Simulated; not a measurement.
## Simulated STM of Ta(210)

What would an STM show on Ta(210) at several biases?

Main program and level: unnamed code; plane-wave DFT, PBE-D3(BJ), built-in PAW, in the first sound run; inputs show where later runs differ.

This is a report of a sequence of runs, with most program output left out.

### Step 1. The structure

The cell holds 13 atoms: 13 Ta. Its edges and angles: a = 3.310 Å, b = 7.401 Å, c = 25.882 Å, α = 90.0°, β = 90.0°, γ = 90.0°. Vacuum lies along c.

### Step 2. Relaxation

The structure is relaxed first, because levels and dipoles at a surface follow the positions of the outer atoms.

Contents of input.yaml:

```yaml
crystal:
  lattice:
    - [3.31, 0.0, 0.0]
    - [0.0, 7.40138501, 0.0]
    - [0.0, 0.0, 25.8816620066]
  atoms:
    - { symbol: Ta, position: [0.5, 0.1, 0.3284178581] }
    - { symbol: Ta, position: [0.0, 0.8, 0.3570148817] }
    - { symbol: Ta, position: [0.5, 0.5, 0.3856119054] }
    - { symbol: Ta, position: [0.0, 0.2, 0.414208929] }
    - { symbol: Ta, position: [0.5, 0.9, 0.4428059527] }
    - { symbol: Ta, position: [0.0, 0.6, 0.4714029763] }
    - { symbol: Ta, position: [0.5, 0.3, 0.5] }
    - { symbol: Ta, position: [0.0, 0.0, 0.5285970237] }
    - { symbol: Ta, position: [0.5, 0.7, 0.5571940473] }
    - { symbol: Ta, position: [0.0, 0.4, 0.585791071] }
    - { symbol: Ta, position: [0.5, 0.1, 0.6143880946] }
    - { symbol: Ta, position: [0.0, 0.8, 0.6429851183] }
    - { symbol: Ta, position: [0.5, 0.5, 0.6715821419] }
kpoints:
  mp_grid: { grid: [8, 4, 1] }
hamiltonian:
  xc: pbe
  dispersion: d3bj
scf:
  occupations: { method: fermi_dirac, width: 0.1 }
  convergence: { dr2_threshold: 1.0e-08 }
efield:
  axis: 3
  dipole_correction: true
  ramp_position: 0.97
  ramp_width: 0.06
relax:
  f_tol: 0.015
  max_steps: 90
  constraints: [{ sites: [0, 1, 2, 3] }]
output:
  write_potential: true
  write_density: true
  volumetric_format: npy
```

Started as:

```console
> dft run input.yaml --threads 4 --pin off --max-ram 6144MiB --backend cpu --events-out ev --progress --plain --runs-dir out
```

Elapsed: 78 s, on 4 threads of Intel Xeon 6975P-C (Granite Rapids), shared host; peak memory 1.8 GiB.

Step by step:

```
step  energy less that of the first step (eV)  largest force component (eV/Å)
   1                                   0.0000                          1.8929
   2                                  -0.2711                          0.5392
   3                                  -0.3472                          0.2483
   4                                  -0.3606                          0.0768
   5                                  -0.3613                          0.0397
   6                                  -0.3615                          0.0077
```

The run keeps the 2 symmetry operations that it works with, so distortions that break them were not tested.

The atoms that moved most (Å):

```
atom     dx      dy      dz  length
Ta13  0.000  -0.033  -0.365   0.366
Ta12  0.000  -0.076  -0.133   0.153
Ta10  0.000  -0.034  -0.116   0.121
Ta11  0.000  -0.083  -0.081   0.116
 Ta6  0.000   0.007  -0.088   0.088
 Ta5  0.000  -0.008  -0.082   0.083
 Ta7  0.000  -0.016  -0.066   0.067
 Ta9  0.000  -0.009  -0.066   0.066
```

Numbers from this step:

| Quantity | Value |
| --- | --- |
| energy at zero smearing | -129117.3775 eV |
| work function, upper face | 4.092 eV |
| work function, lower face | 3.997 eV |
| dipole along the normal | -0.01285 e·Å |
| step between the vacuum levels | 0.09492 eV |

The relaxation took 6 steps and lowered the energy by 0.36 eV; the largest force on the free atoms ends at 0.0077 eV/Å.

The work function of the upper face is 4.09 eV.

### Step 3. Band densities for the images

This step: plane-wave DFT, PBE-D3(BJ), built-in PAW; Tersoff-Hamann images.

In the Tersoff-Hamann model the current follows the density of the states between the Fermi level and the bias, at the tip's place. That density is a faint tail, so the mesh is dense, empty bands are added and converged tightly, and narrow windows give the spectrum.

Contents of input.yaml:

```yaml
crystal:
  lattice:
    - [3.31, 0.0, 0.0]
    - [0.0, 7.40138501, 0.0]
    - [0.0, 0.0, 25.8816620066]
  atoms:
    - { symbol: Ta, position: [0.5, 0.1, 0.3284178581] }
    - { symbol: Ta, position: [0.0, 0.8, 0.3570148817] }
    - { symbol: Ta, position: [0.5, 0.5, 0.3856119054] }
    - { symbol: Ta, position: [0.0, 0.2, 0.414208929] }
    - { symbol: Ta, position: [0.5, 0.8988853541, 0.4396197801] }
    - { symbol: Ta, position: [0.0, 0.6009791578, 0.4680047326] }
    - { symbol: Ta, position: [0.5, 0.2978865177, 0.4974640213] }
    - { symbol: Ta, position: [0.0, -0.0038723501, 0.5269484285] }
    - { symbol: Ta, position: [0.5, 0.698744792, 0.5546609496] }
    - { symbol: Ta, position: [0.0, 0.3953926741, 0.5813118515] }
    - { symbol: Ta, position: [0.5, 0.0887815719, 0.6112579908] }
    - { symbol: Ta, position: [0.0, 0.7897174427, 0.6378496604] }
    - { symbol: Ta, position: [0.5, 0.4955916838, 0.6574878318] }
kpoints:
  mp_grid: { grid: [18, 8, 1] }
hamiltonian:
  xc: pbe
  dispersion: d3bj
scf:
  occupations: { method: fermi_dirac, width: 0.05 }
  convergence: { dr2_threshold: 1.0e-09 }
  n_extra_bands: 26
efield:
  axis: 3
  dipole_correction: true
  ramp_position: 0.97
  ramp_width: 0.06
output:
  band_densities:
    - { e_range: [-0.2, 0] }
    - { e_range: [-0.7, 0] }
    - { e_range: [-1.5, 0] }
    - { e_range: [0, 0.2] }
    - { e_range: [0, 0.7] }
    - { e_range: [0, 1.5] }
    - { e_range: [-2.0, -1.8] }
    - { e_range: [-1.8, -1.6] }
    - { e_range: [-1.6, -1.4] }
    - { e_range: [-1.4, -1.2] }
    - { e_range: [-1.2, -1.0] }
    - { e_range: [-1.0, -0.8] }
    - { e_range: [-0.8, -0.6] }
    - { e_range: [-0.6, -0.4] }
    - { e_range: [-0.4, -0.2] }
    - { e_range: [0.2, 0.4] }
    - { e_range: [0.4, 0.6] }
    - { e_range: [0.6, 0.8] }
    - { e_range: [0.8, 1.0] }
    - { e_range: [1.0, 1.2] }
    - { e_range: [1.2, 1.4] }
    - { e_range: [1.4, 1.6] }
    - { e_range: [1.6, 1.8] }
    - { e_range: [1.8, 2.0] }
  band_residual_tolerance: 0.0001
  dos: { projected: true, e_range: [-5, 4] }
  write_potential: true
  write_density: true
  volumetric_format: npy
```

Wall time 88 s (4 threads); peak memory 4.2 GiB.

This step gave:

| Item | Value |
| --- | --- |
| energy at zero smearing | -129117.3802 eV |
| work function, upper face | 4.093 eV |
| work function, lower face | 3.988 eV |
| dipole along the normal | -0.01420 e·Å |
| decay constant at -0.2 V | 1.049 Å⁻¹ |
| decay constant at -0.7 V | 1.071 Å⁻¹ |
| decay constant at -1.5 V | 1.104 Å⁻¹ |
| decay constant at +0.2 V | 1.056 Å⁻¹ |
| decay constant at +0.7 V | 1.000 Å⁻¹ |
| decay constant at +1.5 V | 0.9273 Å⁻¹ |
| step between the vacuum levels | 0.1049 eV |

Tip height over the top atom over a1 and a2. Constant current at the density 2.243e-04 e/Å^3, sample bias +0.7 V.

Ten even steps from '_' (2.88 Å) to '@' (3.84 Å):
```
................................................
::::::::::::::::::::::::::::::::::::::::::::::::
------------------------------------------------
++++==========================================++
******************++++++++++++++****************
####################**********##################
%%%%%%%%%%%%%%######################%%%%%%%%%%%%
%%%%%%%%%%%%%%%%%%%%%%%%%%%%%%%%%%%%%%%%%%%%%%%%
@@@@@@@@@@@@@@@@@@@@@@@@@@@@@@@@@@@@@@@@@@@@@@@@
@@@@@@@@@@@@@@@@@@@@@@@@@@@@@@@@@@@@@@@@@@@@@@@@
@@@@@@@@@@@@@@@@@@@@@@@@@@@@@@@@@@@@@@@@@@@@@@@@
@@@@@@@@@@@@@@@@@@@@@@@@@@@@@@@@@@@@@@@@@@@@@@@@
@@@@@@@@@@@@@@@@@@@@@@@@@@@@@@@@@@@@@@@@@@@@@@@@
@@@@@@@@%%%%%%%%%%%%%%%%%%%%%%%%%%%%%%%%%%@@@@@@
%%%%%%%%%%%%%%%%##################%%%%%%%%%%%%%%
##############**********************############
++++++++++++++++++++++++++++++++++++++++++++++++
================================================
::::::::::::::::::::::::::::::::::::::::::::::::
................................................
________________________________________________
________________________________________________
________________________________________________
________________________________________________
................................................
```
Columns: a1 from 0 to 0.958; rows upwards: a2 from 0 to 0.96.

Tip height over the top atom over a1 and a2. Constant current at the density 6.303e-05 e/Å^3, sample bias -0.2 V.

Ten even steps from '_' (3.01 Å) to '@' (3.78 Å):
```
::::::::::::::::::::::::::::::::::::::::::::::::
------------------------------------------------
================================================
++++++++++++++++++++++++++++++++++++++++++++++++
************************************************
##################**************################
%%%%%%%%%%%%##########################%%%%%%%%%%
%%%%%%%%%%%%%%%%%%%%%%%%%%%%%%%%%%%%%%%%%%%%%%%%
@@@@@@@@@@@@@@%%%%%%%%%%%%%%%%%%%%%%@@@@@@@@@@@@
@@@@@@@@@@@@@@@@@@@@%%%%%%%%%%@@@@@@@@@@@@@@@@@@
@@@@@@@@@@@@@@@@@@@@@@@@@@@@@@@@@@@@@@@@@@@@@@@@
@@@@@@@@@@@@@@@@@@@@@@@@@@@@@@@@@@@@@@@@@@@@@@@@
@@@@@@@@@@@@@@@@@@%%%%%%%%%%%%%%@@@@@@@@@@@@@@@@
@@@@@@@@%%%%%%%%%%%%%%%%%%%%%%%%%%%%%%%%%%@@@@@@
%%%%%%%%%%%%%%%%##################%%%%%%%%%%%%%%
##################**************################
**********++++++++++++++++++++++++++++++********
================================================
----------------::::::::::::::::::--------------
................................................
________________________________________________
________________________________________________
________________________________________________
________________________________________________
................................................
```
Columns: a1 from 0 to 0.958; rows upwards: a2 from 0 to 0.96.

Tip height over the top atom over a1 and a2. Constant current at the density 1.633e-04 e/Å^3, sample bias -0.7 V.

Ten even steps from '0' (3.13 Å) to '9' (3.74 Å):
```
111111111112221111111111
222222222222222222222222
333333333333333333333333
444444444444444444444444
555555555555555555555555
666666666666666666666666
777777777777777777777777
888888888877777888888888
999999888888888888899999
999999999998889999999999
999999999999999999999999
999999999999999999999999
999999999999999999999999
999999988888888888999999
888888888888888888888888
777777777777777777777777
666666555555555555566666
444444444444444444444444
333333333333333333333333
111111111111111111111111
000000000000000000000000
000000000000000000000000
000000000000000000000000
000000000000000000000000
000000111111111111100000
```
Columns: a1 from 0 to 0.958; rows upwards: a2 from 0 to 0.96.

Tip height over the top atom over a1 and a2. Constant current at the density 2.378e-04 e/Å^3, sample bias -1.5 V.

Ten even steps from '_' (3.17 Å) to '@' (3.72 Å):
```
::::::::::::::::::::::::::::::::::::::::::::::::
------------------------------------------------
================================================
++++++++++++++++++++++++++++++++++++++++++++++++
************************************************
################################################
%%%%%%%%%%%%%%%%%%%%##########%%%%%%%%%%%%%%%%%%
@@@@@@@@%%%%%%%%%%%%%%%%%%%%%%%%%%%%%%%%%%@@@@@@
@@@@@@@@@@@@@@@@@@@@%%%%%%%%%%@@@@@@@@@@@@@@@@@@
@@@@@@@@@@@@@@@@@@@@@@@@@@@@@@@@@@@@@@@@@@@@@@@@
@@@@@@@@@@@@@@@@@@@@@@@@@@@@@@@@@@@@@@@@@@@@@@@@
@@@@@@@@@@@@@@@@@@@@@@@@@@@@@@@@@@@@@@@@@@@@@@@@
@@@@@@@@@@@@@@%%%%%%%%%%%%%%%%%%%%%%@@@@@@@@@@@@
%%%%%%%%%%%%%%%%%%%%%%%%%%%%%%%%%%%%%%%%%%%%%%%%
################################################
************************************************
++++++++++==============================++++++++
------------------------------------------------
::::::::::::::::::::::::::::::::::::::::::::::::
................................................
________________________________________________
________________________________________________
________________________________________________
________________________________________________
................................................
```
Columns: a1 from 0 to 0.958; rows upwards: a2 from 0 to 0.96.

Density over a1 and a2. Constant height 3.5 Å over the top atom, sample bias +1.5 V.

Ten even steps from '_' (0.19 × 1e-3 e/Å³) to '@' (1.32 × 1e-3 e/Å³):
```
________________________________________________
________________________________________________
................................................
................................................
::::::::::::::::::::::::::::::::::::::::::::::::
------------------------------------------------
================================================
************************************************
################################################
%%%%%%%%%%%%%%%%%%%%%%%%%%%%%%%%%%%%%%%%%%%%%%%%
@@@@@@@@@@@@@@@@@@@@@@@@@@@@@@@@@@@@@@@@@@@@@@@@
@@@@@@@@@@@@@@@@@@@@@@@@@@@@@@@@@@@@@@@@@@@@@@@@
@@@@@@@@@@@@@@@@@@@@@@@@@@@@@@@@@@@@@@@@@@@@@@@@
@@@@@@@@@@@@@@@@@@@@@@@@@@@@@@@@@@@@@@@@@@@@@@@@
%%%%%%%%%%%%%%%%%%%%%%%%%%%%%%%%%%%%%%%%%%%%%%%%
################################################
++++++++++++++**********************++++++++++++
================================================
------------------------------------------------
::::::::::::::::::::::::::::::::::::::::::::::::
................................................
________________________________________________
________________________________________________
________________________________________________
________________________________________________
```
Columns: a1 from 0 to 0.958; rows upwards: a2 from 0 to 0.96.

Local density of states 4 A over the top atom against energy, zero at the Fermi level; values in e/(Å³ eV):

```
energy (eV)  mean over the cell  over Ta (atom 13)
      -1.90              1.8e-6             3.0e-6
      -1.70              5.7e-6             8.2e-6
      -1.50              9.5e-6             1.3e-5
      -1.30              1.6e-5             1.9e-5
      -1.10              2.4e-5             2.6e-5
      -0.90              3.5e-5             4.3e-5
      -0.70              5.7e-5             6.8e-5
      -0.50              6.2e-5             8.4e-5
      -0.30              8.6e-5             1.4e-4
      -0.10              1.1e-4             1.7e-4
       0.10              9.1e-5             1.5e-4
       0.30              1.0e-4             1.6e-4
       0.50              1.4e-4             2.7e-4
       0.70              1.9e-4             3.3e-4
       0.90              9.8e-5             1.8e-4
       1.10              2.7e-4             5.0e-4
       1.30              2.9e-4             5.6e-4
       1.50              4.3e-4             8.9e-4
       1.70              4.5e-4             1.0e-3
       1.90              4.1e-4             8.8e-4
```

States from 0 to 0.7 eV. Table of planar mean of the window's density by height over the top atom:

```
height over the top atom (Å)  planar mean of the window's density (e/Å³)
                        1.50                                     0.00824
                        1.75                                     0.00559
                        2.00                                     0.00368
                        2.25                                     0.00237
                        2.50                                     0.00151
                        2.75                                      9.5e-4
                        3.00                                      5.9e-4
                        3.25                                      3.7e-4
                        3.50                                      2.2e-4
                        3.75                                      1.4e-4
                        4.00                                      8.3e-5
                        4.25                                      5.0e-5
                        4.50                                      3.0e-5
                        4.75                                      1.8e-5
                        5.00                                      1.1e-5
                        5.25                                      6.4e-6
                        5.50                                      3.8e-6
                        5.75                                      2.3e-6
                        6.00                                      1.4e-6
                        6.25                                      8.1e-7
                        6.50                                      4.8e-7
                        6.75                                      2.9e-7
                        7.00                                      1.7e-7
```

Projected DOS per atom over height of the atomic layer and energy from the Fermi level. Layers: Ta Ta Ta Ta Ta Ta Ta Ta Ta Ta Ta Ta Ta from below.

Values in states/eV, 22 rows by 13 columns, each cell a mean:
```
0.81 1.22 0.92 1.01 1.13 1.06 0.91 1.06 1.08 0.87 0.97 1.07 0.73
0.84 1.23 0.98 0.88 0.99 0.90 0.75 0.97 0.93 0.85 0.92 1.05 0.95
1.03 0.88 0.84 0.77 0.74 0.67 0.69 0.70 0.72 0.68 0.79 0.98 0.88
1.39 0.92 0.96 0.56 0.63 0.51 0.64 0.46 0.67 0.51 0.82 0.97 1.19
1.61 1.07 0.73 0.58 0.50 0.43 0.55 0.43 0.64 0.52 0.99 0.99 1.72
1.60 0.92 0.79 0.51 0.44 0.35 0.42 0.43 0.50 0.44 1.05 0.78 1.34
1.55 0.80 0.94 0.50 0.51 0.50 0.42 0.50 0.49 0.42 0.94 0.78 1.25
2.02 0.89 0.97 0.62 0.52 0.69 0.54 0.72 0.56 0.55 0.92 0.82 1.38
1.69 1.11 1.16 0.75 0.67 0.91 0.96 0.89 0.65 0.73 1.21 1.12 1.31
1.96 1.49 1.50 1.20 1.02 1.20 1.32 1.26 0.99 1.07 1.45 1.53 1.58
1.90 1.52 1.74 1.18 1.34 1.29 1.44 1.21 1.18 1.17 1.83 1.49 1.71
1.59 1.70 1.44 1.17 1.31 1.16 1.15 1.12 1.12 1.15 1.49 1.61 1.48
1.76 2.04 1.74 1.80 1.86 1.79 2.03 1.80 1.84 1.77 1.76 1.97 1.70
0.95 0.82 1.01 1.04 0.90 1.09 0.79 1.18 1.11 1.18 0.95 0.89 1.22
0.74 0.65 0.56 0.72 0.52 0.59 0.41 0.61 0.50 0.66 0.56 0.60 0.70
0.69 0.64 0.67 0.81 0.65 0.60 0.66 0.59 0.67 0.87 0.64 0.71 0.86
0.96 1.09 1.06 1.22 1.12 1.06 1.03 1.01 1.07 1.16 0.96 1.05 1.04
0.54 0.72 0.86 0.93 1.02 0.94 0.89 0.94 1.05 0.98 0.86 0.81 0.68
0.57 0.53 0.61 0.69 0.76 0.67 0.80 0.66 0.81 0.75 0.62 0.58 0.64
0.33 0.49 0.50 0.65 0.79 0.81 0.73 0.80 0.82 0.68 0.51 0.50 0.38
0.26 0.35 0.34 0.38 0.39 0.45 0.45 0.45 0.42 0.41 0.35 0.37 0.28
0.23 0.23 0.21 0.25 0.22 0.28 0.29 0.28 0.23 0.25 0.21 0.23 0.23
```
Columns: height of the atomic layer (Å) from 8.5 to 17.0 (not evenly spaced); rows upwards: energy from the Fermi level (eV) from -4.97 to 3.43.

(Continued in part 2 of 2.)

[Logs are printed without paths, hosts, clocks, repeated set-up lines and the standing remarks that a program may print on its own settings, such as how far it seeks lower states.]

[Hosts, paths, dates, database ids (printed as entryN), source tags and the programs' standing remarks are cut or masked in the printed files.]
